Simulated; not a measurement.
# Simulated STM of 2 layers of KF on Pd(100)

What would an STM show on 2 layers of KF on Pd(100) at several biases?

Method: plane-wave DFT, PBE-D3(BJ), built-in PAW, in the first sound run; inputs show where later runs differ.

## (1) Starting point

The cell holds 12 atoms: 8 Pd, 2 F and 2 K. Its edges and angles: a = 3.783 Å, b = 3.783 Å, c = 28.110 Å, α = 90.0°, β = 90.0°, γ = 90.0°. Vacuum lies along c.

## (2) Relaxing the slab

The structure is relaxed first, because levels and dipoles at a surface follow the positions of the outer atoms.

The input, input.yaml:

```yaml
crystal:
  lattice:
    - [3.78302128, 0.0, 0.0]
    - [0.0, 3.78302128, 0.0]
    - [0.0, 0.0, 28.11]
  atoms:
    - { symbol: Pd, position: [0.0, 0.5, 0.3023834934] }
    - { symbol: Pd, position: [0.5, 0.0, 0.3023834934] }
    - { symbol: Pd, position: [0.0, 0.0, 0.3715759516] }
    - { symbol: Pd, position: [0.5, 0.5, 0.3715759516] }
    - { symbol: Pd, position: [0.0, 0.5, 0.4407684098] }
    - { symbol: Pd, position: [0.5, 0.0, 0.4407684098] }
    - { symbol: Pd, position: [0.0, 0.0, 0.509960868] }
    - { symbol: Pd, position: [0.5, 0.5, 0.509960868] }
    - { symbol: F, position: [0.5, 0.5, 0.6024546425] }
    - { symbol: K, position: [0.0, 0.0, 0.6024546425] }
    - { symbol: F, position: [0.0, 0.0, 0.6976165066] }
    - { symbol: K, position: [0.5, 0.5, 0.6976165066] }
kpoints:
  mp_grid: { grid: [7, 7, 1] }
hamiltonian:
  xc: pbe
  dispersion: d3bj
scf:
  occupations: { method: fermi_dirac, width: 0.1 }
  convergence: { dr2_threshold: 1.0e-08 }
efield:
  axis: 3
  dipole_correction: true
  ramp_position: 0.97
  ramp_width: 0.06
relax:
  f_tol: 0.015
  max_steps: 90
  constraints: [{ sites: [0, 1, 2, 3] }]
output:
  write_potential: true
  write_density: true
  volumetric_format: npy
```

On the command line:

```
$ dft run input.yaml --threads 4 --pin off --max-ram 6144MiB --backend cpu --events-out ev --progress --plain --runs-dir out
```

Numbers of over 12 decimals in the logs are rounded to 6 here.

Log:

```text
Engine: dft, x86_64-unknown-linux-gnu
Pseudopotentials: kind: paw
Pseudopotential: Pd, paw, valence charge 18, recommended cutoff 420 eV (normal), Pd.paw
Pseudopotential: F, paw, valence charge 7, recommended cutoff 420 eV (normal), F.paw
Pseudopotential: K, paw, valence charge 9, recommended cutoff 420 eV (normal), K.paw
Functional definition: PBE
  parameter kappa = 0.804
  parameter beta = 0.066725
  exchange = pbe_x(kappa = kappa, mu = beta*pi^2/3)
  correlation = pbe_c(beta = beta)
Crystal: 12 atoms, lattice volume = 402.289 Å³
Basis set: ecut = 420 eV, 7781 PW (Γ), exchange–correlation on 54×54×384 points (8 copies of the dense FFT grid, shifted against one another)
Bands: 106, of which v1, the nominal top of the filled ones, is band 88 counted from 1 (87 counted from 0)
Symmetry: 8 space group operations
Space group: P4mm (ITA 99), of the structure as read, at distance tolerance 7.4e-5 Å
k-points: 10 of 49
Non-local potential: Pd, projectors of the file, l = 0: 2, l = 1: 2, l = 2: 2, l = 3: 1
Non-local potential: F, projectors of the file, l = 0: 2, l = 1: 2, l = 2: 1
Non-local potential: K, projectors of the file, l = 0: 3, l = 1: 2, l = 2: 2
PAW form: soft (Blöchl's): semilocal exchange-correlation on the pseudo side does not see the compensation charge
PAW one-centre angular grid: Pd, 590 points (default); XC on 64 Gauss nodes
PAW one-centre angular grid: F, 110 points (default); XC on 64 Gauss nodes
PAW one-centre angular grid: K, 110 points (default); XC on 64 Gauss nodes
Initial density: superposition of atomic densities (neutral atoms: chi_scale 0, normalization atom), corrected by the library's trained network
Initial wavefunctions: pseudopotential atomic-orbital guess
Functional: x = pbe(κ = 0.804, μ = 0.219515), c = pbe(β = 0.066725)
SCF iter   1: F=—  HF=-60481.917109 eV  |F-HF|=—  |Δ(HF+E_count)|=         —  Δρ=8.31e-3  dr2=2.16e0  ethr=1.77e-3  p=0.150 e·Å  D=6.76e-2 V/Å  ΔV_dip=-1.90 eV  dr2_dipole=1.99e-1  V_vac-E_F(+/−)=2.85/4.75 eV  ⟨swp⟩=7.4  Hψ=4477  notcnv=0  defer=46
efield: sawtooth ramp at fractional position 0.9700 (set: `efield.ramp_position`, or a place that a band, a saddle search or an elastic batch's reference lends), width 0.0600; the density the first Hamiltonian is built on has a dipole p = 0.150 e·Å; the dipole correction subtracts the counter field D = 6.76e-2 V/Å, which shifts the + side's vacuum level by -1.90 eV against the − side's; the planar-averaged density in the ramp window peaks in size at 1.4e-5 e/Å³
preconditioner: auto → LDOS  [metal: Δε(μ)=0.003 eV  Ē_g=8.975 eV  σ=0.100 eV  W_gap=0.01  n_scr=92 (ndim 8)  ℏωp=19.2 eV  f_vac=0.520  D(μ)=15.65/eV (n_scr^D=142)  β→1.0]
SCF iter   2: F=—  HF=-60481.870291 eV  |F-HF|=—  |Δ(HF+E_count)|=   4.68e-2  Δρ=6.53e-3  dr2=2.97e-1  ethr=1.23e-3  p=0.151 e·Å  D=6.77e-2 V/Å  ΔV_dip=-1.90 eV  dr2_dipole=8.88e-3  V_vac-E_F(+/−)=3.18/5.08 eV  ⟨swp⟩=2.4  Hψ=1316  notcnv=0  defer=66
SCF iter   3: F=—  HF=-60481.850580 eV  |F-HF|=—  |Δ(HF+E_count)|=   1.97e-2  Δρ=2.48e-3  dr2=1.68e-1  ethr=1.68e-4  p=0.148 e·Å  D=6.64e-2 V/Å  ΔV_dip=-1.87 eV  dr2_dipole=3.89e-3  V_vac-E_F(+/−)=3.13/5.00 eV  ⟨swp⟩=2.0  Hψ=1551  notcnv=0  defer=66
SCF iter   4: F=—  HF=-60481.843760 eV  |F-HF|=—  |Δ(HF+E_count)|=   6.82e-3  Δρ=1.47e-3  dr2=1.75e-2  ethr=9.52e-5  p=0.148 e·Å  D=6.64e-2 V/Å  ΔV_dip=-1.87 eV  dr2_dipole=7.28e-4  V_vac-E_F(+/−)=3.21/5.08 eV  ⟨swp⟩=2.0  Hψ=1322  notcnv=0  defer=66
SCF iter   5: F=—  HF=-60481.843387 eV  |F-HF|=—  |Δ(HF+E_count)|=   3.73e-4  Δρ=9.62e-4  dr2=7.96e-3  ethr=9.96e-6  p=0.150 e·Å  D=6.74e-2 V/Å  ΔV_dip=-1.90 eV  dr2_dipole=7.22e-4  V_vac-E_F(+/−)=3.20/5.09 eV  ⟨swp⟩=2.1  Hψ=1362  notcnv=0  defer=66
SCF iter   6: F=—  HF=-60481.842978 eV  |F-HF|=—  |Δ(HF+E_count)|=   4.09e-4  Δρ=3.18e-4  dr2=2.40e-3  ethr=4.52e-6  p=0.150 e·Å  D=6.74e-2 V/Å  ΔV_dip=-1.90 eV  dr2_dipole=2.83e-4  V_vac-E_F(+/−)=3.20/5.09 eV  ⟨swp⟩=2.1  Hψ=1555  notcnv=0  defer=63
SCF iter   7: F=—  HF=-60481.842913 eV  |F-HF|=—  |Δ(HF+E_count)|=   6.50e-5  Δρ=1.20e-4  dr2=1.21e-4  ethr=1.36e-6  p=0.150 e·Å  D=6.76e-2 V/Å  ΔV_dip=-1.90 eV  dr2_dipole=1.27e-5  V_vac-E_F(+/−)=3.20/5.10 eV  ⟨swp⟩=2.0  Hψ=1157  notcnv=0  defer=63
SCF iter   8: F=—  HF=-60481.842903 eV  |F-HF|=—  |Δ(HF+E_count)|=   1.01e-5  Δρ=4.17e-5  dr2=1.24e-5  ethr=6.90e-8  p=0.150 e·Å  D=6.76e-2 V/Å  ΔV_dip=-1.90 eV  dr2_dipole=1.39e-6  V_vac-E_F(+/−)=3.20/5.10 eV  ⟨swp⟩=2.0  Hψ=1159  notcnv=0  defer=63
SCF iter   9: F=—  HF=-60481.842449 eV  |F-HF|=—  |Δ(HF+E_count)|=   4.54e-4  Δρ=2.06e-5  dr2=3.55e-6  ethr=7.04e-9  p=0.150 e·Å  D=6.76e-2 V/Å  ΔV_dip=-1.90 eV  dr2_dipole=1.61e-9  V_vac-E_F(+/−)=3.20/5.10 eV  ⟨swp⟩=2.6  Hψ=1594  notcnv=0  defer=63
SCF iter  10: F=—  HF=-60481.842450 eV  |F-HF|=—  |Δ(HF+E_count)|=   5.09e-7  Δρ=1.33e-5  dr2=1.21e-6  ethr=2.02e-9  p=0.150 e·Å  D=6.76e-2 V/Å  ΔV_dip=-1.90 eV  dr2_dipole=1.26e-10  V_vac-E_F(+/−)=3.20/5.10 eV  ⟨swp⟩=2.0  Hψ=1055  notcnv=0  defer=63
SCF iter  11: F=—  HF=-60481.842450 eV  |F-HF|=—  |Δ(HF+E_count)|=   1.20e-7  Δρ=5.63e-6  dr2=2.29e-7  ethr=6.88e-10  p=0.150 e·Å  D=6.75e-2 V/Å  ΔV_dip=-1.90 eV  dr2_dipole=2.73e-9  V_vac-E_F(+/−)=3.20/5.10 eV  ⟨swp⟩=1.6  Hψ=1049  notcnv=0  defer=63
SCF iter  12: F=—  HF=-60481.842450 eV  |F-HF|=—  |Δ(HF+E_count)|=   1.74e-7  Δρ=2.02e-6  dr2=2.35e-8  ethr=1.30e-10  p=0.150 e·Å  D=6.75e-2 V/Å  ΔV_dip=-1.90 eV  dr2_dipole=4.64e-12  V_vac-E_F(+/−)=3.20/5.10 eV  ⟨swp⟩=2.0  Hψ=1271  notcnv=0  defer=63
SCF iter  13: F=-60481.842450 eV  HF=-60481.842450 eV  |F-HF|=4.80e-10  |Δ(HF+E_count)|=   5.68e-8  Δρ=5.83e-7  dr2=4.57e-9  ethr=5.68e-12  p=0.150 e·Å  D=6.75e-2 V/Å  ΔV_dip=-1.90 eV  dr2_dipole=2.62e-12  V_vac-E_F(+/−)=3.20/5.10 eV  ⟨swp⟩=8.9  Hψ=6548  notcnv=0
SCF 1 converged in 13 iterations: F = -60481.842450 eV  dr2 = 4.57e-9
  greatest PAW one-centre occupation: 0.999 electrons in one spin orbital (limit 2), on the Pd atom at site 6 (counted from 0), in its partial waves of l = 0
relax step   1: F+E_penalty+E_count = -60481.84245006 eV  Δ(F+E_penalty+E_count) = +0.000e0 eV  max|allowed force component| = 1.027e0 eV/Å  Δτ_max = 0.0000 Å  (13 SCF iters, accepted)
Initial density: handed on by an earlier stage of this run
Initial wavefunctions: those handed on with the density
iter 1 solved again at ethr=6.41e-4 eV; its pass at ethr=3.10e-3 eV (dr2=1.13e0 eV) is discarded
[...]
relax step   5: F+E_penalty+E_count = -60482.15293101 eV  Δ(F+E_penalty+E_count) = -4.487e-3 eV  max|allowed force component| = 5.381e-2 eV/Å  Δτ_max = 0.0889 Å  (11 SCF iters, accepted)
SCF iter   1: F=—  HF=-60482.156635 eV  |F-HF|=—  |Δ(HF+E_count)|=         —  Δρ=9.93e-4  dr2=6.51e-3  ethr=2.58e-5  p=0.153 e·Å  D=6.88e-2 V/Å  ΔV_dip=-1.93 eV  dr2_dipole=1.09e-3  V_vac-E_F(+/−)=3.19/5.12 eV  ⟨swp⟩=2.5  Hψ=1990  notcnv=0  defer=63
efield: sawtooth ramp at fractional position 0.9700 (set: `efield.ramp_position`, or a place that a band, a saddle search or an elastic batch's reference lends), width 0.0600; the density the first Hamiltonian is built on has a dipole p = 0.153 e·Å; the dipole correction subtracts the counter field D = 6.88e-2 V/Å, which shifts the + side's vacuum level by -1.93 eV against the − side's; the planar-averaged density in the ramp window peaks in size at 3.5e-6 e/Å³
preconditioner: auto → LDOS  [metal: Δε(μ)=0.028 eV  Ē_g=8.941 eV  σ=0.100 eV  W_gap=0.07  n_scr=92 (ndim 8)  ℏωp=19.2 eV  f_vac=0.505  D(μ)=15.22/eV (n_scr^D=142)  β→1.0]
SCF iter   2: F=—  HF=-60482.155909 eV  |F-HF|=—  |Δ(HF+E_count)|=   7.25e-4  Δρ=7.38e-4  dr2=6.12e-3  ethr=3.70e-6  p=0.129 e·Å  D=5.82e-2 V/Å  ΔV_dip=-1.64 eV  dr2_dipole=7.51e-5  V_vac-E_F(+/−)=3.48/5.12 eV  ⟨swp⟩=2.3  Hψ=1999  notcnv=0  defer=60
SCF iter   3: F=—  HF=-60482.154569 eV  |F-HF|=—  |Δ(HF+E_count)|=   1.34e-3  Δρ=2.01e-4  dr2=4.37e-4  ethr=3.47e-6  p=0.140 e·Å  D=6.31e-2 V/Å  ΔV_dip=-1.77 eV  dr2_dipole=8.99e-5  V_vac-E_F(+/−)=3.34/5.12 eV  ⟨swp⟩=2.0  Hψ=1648  notcnv=0  defer=60
SCF iter   4: F=—  HF=-60482.154524 eV  |F-HF|=—  |Δ(HF+E_count)|=   4.58e-5  Δρ=8.46e-5  dr2=5.81e-5  ethr=2.48e-7  p=0.139 e·Å  D=6.25e-2 V/Å  ΔV_dip=-1.76 eV  dr2_dipole=7.20e-6  V_vac-E_F(+/−)=3.36/5.12 eV  ⟨swp⟩=2.0  Hψ=1579  notcnv=0  defer=60
SCF iter   5: F=—  HF=-60482.154543 eV  |F-HF|=—  |Δ(HF+E_count)|=   1.97e-5  Δρ=3.87e-5  dr2=1.10e-5  ethr=3.30e-8  p=0.139 e·Å  D=6.24e-2 V/Å  ΔV_dip=-1.75 eV  dr2_dipole=5.45e-7  V_vac-E_F(+/−)=3.36/5.12 eV  ⟨swp⟩=2.0  Hψ=1513  notcnv=0  defer=60
SCF iter   6: F=—  HF=-60482.154103 eV  |F-HF|=—  |Δ(HF+E_count)|=   4.40e-4  Δρ=2.19e-5  dr2=3.73e-6  ethr=6.28e-9  p=0.139 e·Å  D=6.24e-2 V/Å  ΔV_dip=-1.75 eV  dr2_dipole=9.16e-9  V_vac-E_F(+/−)=3.36/5.12 eV  ⟨swp⟩=2.0  Hψ=1475  notcnv=0  defer=60
SCF iter   7: F=—  HF=-60482.154103 eV  |F-HF|=—  |Δ(HF+E_count)|=   4.85e-7  Δρ=1.28e-5  dr2=1.18e-6  ethr=2.12e-9  p=0.139 e·Å  D=6.24e-2 V/Å  ΔV_dip=-1.75 eV  dr2_dipole=1.30e-9  V_vac-E_F(+/−)=3.36/5.12 eV  ⟨swp⟩=1.2  Hψ=1012  notcnv=0  defer=60
SCF iter   8: F=—  HF=-60482.154103 eV  |F-HF|=—  |Δ(HF+E_count)|=   1.11e-7  Δρ=4.66e-6  dr2=1.20e-7  ethr=6.68e-10  p=0.139 e·Å  D=6.24e-2 V/Å  ΔV_dip=-1.75 eV  dr2_dipole=1.88e-10  V_vac-E_F(+/−)=3.36/5.12 eV  ⟨swp⟩=2.0  Hψ=1343  notcnv=0  defer=60
SCF iter   9: F=—  HF=-60482.154103 eV  |F-HF|=—  |Δ(HF+E_count)|=   1.97e-8  Δρ=2.51e-6  dr2=2.68e-8  ethr=6.80e-11  p=0.139 e·Å  D=6.24e-2 V/Å  ΔV_dip=-1.75 eV  dr2_dipole=7.67e-10  V_vac-E_F(+/−)=3.36/5.12 eV  ⟨swp⟩=2.0  Hψ=1470  notcnv=0  defer=60
SCF iter  10: F=-60482.154103 eV  HF=-60482.154103 eV  |F-HF|=9.52e-9  |Δ(HF+E_count)|=   1.98e-8  Δρ=9.93e-7  dr2=6.48e-9  ethr=5.68e-12  p=0.139 e·Å  D=6.24e-2 V/Å  ΔV_dip=-1.75 eV  dr2_dipole=1.44e-11  V_vac-E_F(+/−)=3.36/5.12 eV  ⟨swp⟩=8.8  Hψ=6050  notcnv=0
SCF 6 converged in 10 iterations: F = -60482.154103 eV  dr2 = 6.48e-9
relax step   6: F+E_penalty+E_count = -60482.15410341 eV  Δ(F+E_penalty+E_count) = -1.172e-3 eV  max|allowed force component| = 5.573e-3 eV/Å  Δτ_max = 0.0297 Å  (10 SCF iters, accepted)
NSCF: frozen V_eff on 10 k-points
the band table was solved once a step of the walk had ended and its energy, with any forces and stress, was formed, with the checks that follow a solve (5579 applications of the Hamiltonian). They found nothing against the state; the energy, forces and stress were not computed again (output.eigenvalues in the input reference)
WARN: The output density's exchange-correlation potential varies sharply where the density is thin. Do not read a vacuum level from v_tot or v_xc, or from such a field of the output density. On a cell that repeats whose density bears no net charge and no dipole along the vacuum's axis use v_es (v_loc + v_h of the components); under efield.dipole_correction with no amplitude use v_es + v_field, which holds any externa [...]
SCF converged after 10 iterations
Free energy (F): -60482.154103 eV
Harris-Foulkes:  -60482.154103 eV  (|F-HF|=9.52e-9)
Internal energy: -60481.669860 eV  (E = F + TS)
E sigma→0 (E₀):  -60481.911981 eV
Entropy (-TS):   -0.484244 eV (-40.354 meV/atom)
Fermi energy:    4.413760 eV
Dipole field:    D = 0.062385 V/Å  (p = 0.138695 e·Å, saw-weighted, corrected)
Work function:   Φ+ = 3.3630 eV   Φ− = 5.1167 eV
Levels:          The Fermi level and band energies are counted from a zero that moves with the ramp; work functions are not
--- Per-component energies (eV) ---
  E_band       = -3536.506070
  E_kinetic    = 5038.876817
  E_local      = -329846.575024  (includes V_loc(G=0)·N_el)
  E_nonlocal   = 1912.515437
  E_hartree    = 162201.422331
  E_xc         = -1780.606446
  E_vxc        = -2228.612572  (∫ρ·V_xc dr)
  E_paw        = -31969.015622  (= ΣΔE_a)
  E_vpaw       = -2829.311118  (= ΣTr[D̂ρ^β])
  E_aug_tail   = 0.005867  (compensation charges beyond the density's cutoff)
  E_efield     = 0.004326  (sawtooth field / dipole correction)
  E_vefield    = 13.766946  (∫n·V_field dr)
  E_ewald      = 133966.482882
  E_disp       = -4.780428  (pairwise vdW)
  E_smearing   = -0.484244  (= −TS)
  E_closure    = -0.000000  (closes the sum)
  Σ components = -60482.154103   (vs F -60482.154103, Δ=0.00e0)
--- Forces (eV/Å), atoms counted from 1 ---
  atom   1  Pd    -0.00000000     0.00000000    -0.47720425
  atom   2  Pd     0.00000000     0.00000000    -0.47720425
  atom   3  Pd     0.00000000     0.00000000     0.53071872
  atom   4  Pd    -0.00000000     0.00000000     0.41745419
  atom   5  Pd     0.00000000     0.00000000    -0.00200042
  atom   6  Pd     0.00000000     0.00000000    -0.00200042
  atom   7  Pd    -0.00000000     0.00000000     0.00294935
  atom   8  Pd     0.00000000     0.00000000     0.00557286
  atom   9  F     -0.00000000     0.00000000    -0.00399909
  atom  10  K      0.00000000     0.00000000     0.00508032
  atom  11  F     -0.00000000     0.00000000    -0.00258484
  atom  12  K      0.00000000     0.00000000     0.00320389
  max |Σ_I F_I| component: 1.39e-5 eV/Å
--- Band table (eV; the first three rows and the last of 10) ---
  k-point 0: bands = [... 84 lower, 4.4516, 4.4968, 4.4968, 4.9280, 4.9739, 5.1914, 5.2350, 5.5138, ... 14 higher]
  k-point 1: bands = [... 84 lower, 4.2964, 4.4213, 4.4588, 4.4961, 4.6325, 4.8544, 4.9090, 6.0652, ... 14 higher]
  k-point 2: bands = [... 84 lower, 3.9348, 3.9786, 4.1551, 4.1630, 4.3571, 4.5291, 5.1644, 5.8753, ... 14 higher]
  k-point 9: bands = [... 84 lower, 4.1159, 4.1717, 4.2044, 4.2722, 5.1200, 5.5007, 6.4866, 6.5997, ... 14 higher]
--- Relaxed structure (6 steps of the walk, 6 accepted, 0 SCFs on fresh bases) ---
  F+E_penalty+E_count = -60482.15410341 eV   max|allowed force component| = 5.573e-3 eV/Å
  atoms:
    - { symbol: Pd, position: [0.0, 0.500000, 0.3023834934] }
    - { symbol: Pd, position: [0.500000, 0.0, 0.3023834934] }
    - { symbol: Pd, position: [0.0, 0.0, 0.371576] }
    - { symbol: Pd, position: [0.500000, 0.500000, 0.371576] }
    - { symbol: Pd, position: [0, 0.500000, 0.443918] }
    - { symbol: Pd, position: [0.500000, 0.0, 0.443918] }
    - { symbol: Pd, position: [0, 0.0, 0.512118] }
    - { symbol: Pd, position: [0.500000, 0.500000, 0.520858] }
    - { symbol: F, position: [0.500000, 0.500000, 0.618360] }
    - { symbol: K, position: [0, 0.0, 0.619473] }
    - { symbol: F, position: [0, 0.0, 0.713381] }
    - { symbol: K, position: [0.500000, 0.500000, 0.713322] }
```

Wall time 46 s (4 threads of Intel Xeon Platinum 8488C (Sapphire Rapids), shared host); peak memory 1.3 GiB; 3 min of CPU time.

Step by step:

| step | energy less that of the first step (eV) | largest force component (eV/Å) |
| --- | --- | --- |
| 1 | 0.0000 | 1.0270 |
| 2 | -0.2041 | 0.4024 |
| 3 | -0.2852 | 0.1671 |
| 4 | -0.3060 | 0.0892 |
| 5 | -0.3105 | 0.0538 |
| 6 | -0.3117 | 0.0056 |

The run keeps the 8 symmetry operations that it works with, so distortions that break them were not tested.

The atoms that moved most (Å):

| atom | dx | dy | dz | length |
| --- | --- | --- | --- | --- |
| K10 | 0.000 | 0.000 | 0.478 | 0.478 |
| F9 | 0.000 | 0.000 | 0.447 | 0.447 |
| F11 | 0.000 | 0.000 | 0.443 | 0.443 |
| K12 | 0.000 | 0.000 | 0.441 | 0.441 |
| Pd8 | 0.000 | 0.000 | 0.306 | 0.306 |
| Pd5 | 0.000 | 0.000 | 0.089 | 0.089 |
| Pd6 | 0.000 | 0.000 | 0.089 | 0.089 |
| Pd7 | 0.000 | 0.000 | 0.061 | 0.061 |

Final coordinates:

```cif
data_structure
_symmetry_space_group_name_H-M 'P 1'
_symmetry_Int_Tables_number 1
_cell_length_a 3.7830
_cell_length_b 3.7830
_cell_length_c 28.1100
_cell_angle_alpha 90.000
_cell_angle_beta 90.000
_cell_angle_gamma 90.000
_cell_volume 402.29
loop_
_atom_site_label
_atom_site_type_symbol
_atom_site_fract_x
_atom_site_fract_y
_atom_site_fract_z
_atom_site_occupancy
Pd1 Pd 0.00000 0.50000 0.30238 1
Pd2 Pd 0.50000 0.00000 0.30238 1
Pd3 Pd 0.00000 0.00000 0.37158 1
Pd4 Pd 0.50000 0.50000 0.37158 1
Pd5 Pd 0.00000 0.50000 0.44392 1
Pd6 Pd 0.50000 0.00000 0.44392 1
Pd7 Pd 0.00000 0.00000 0.51212 1
Pd8 Pd 0.50000 0.50000 0.52086 1
F9 F 0.50000 0.50000 0.61836 1
K10 K 0.00000 0.00000 0.61947 1
F11 F 0.00000 0.00000 0.71338 1
K12 K 0.50000 0.50000 0.71332 1
```

Numbers from this step:

```yaml
energy_at_zero_smearing: -60481.9120 eV
work_function_upper_face: 3.363 eV
work_function_lower_face: 5.117 eV
dipole_along_the_normal: 0.1387 e·Å
step_between_the_vacuum_levels: -1.754 eV
```

The relaxation took 6 steps and lowered the energy by 0.31 eV; the largest force on the free atoms ends at 0.0056 eV/Å.

The work function of the upper face is 3.36 eV.

[end of part 1 of 3]

[Logs are printed without paths, hosts, clocks, repeated set-up lines and the standing remarks that a program may print on its own settings, such as how far it seeks lower states.]

[Hosts, paths, dates, database ids (printed as entryN), source tags and the programs' standing remarks are cut or masked in the printed files.]
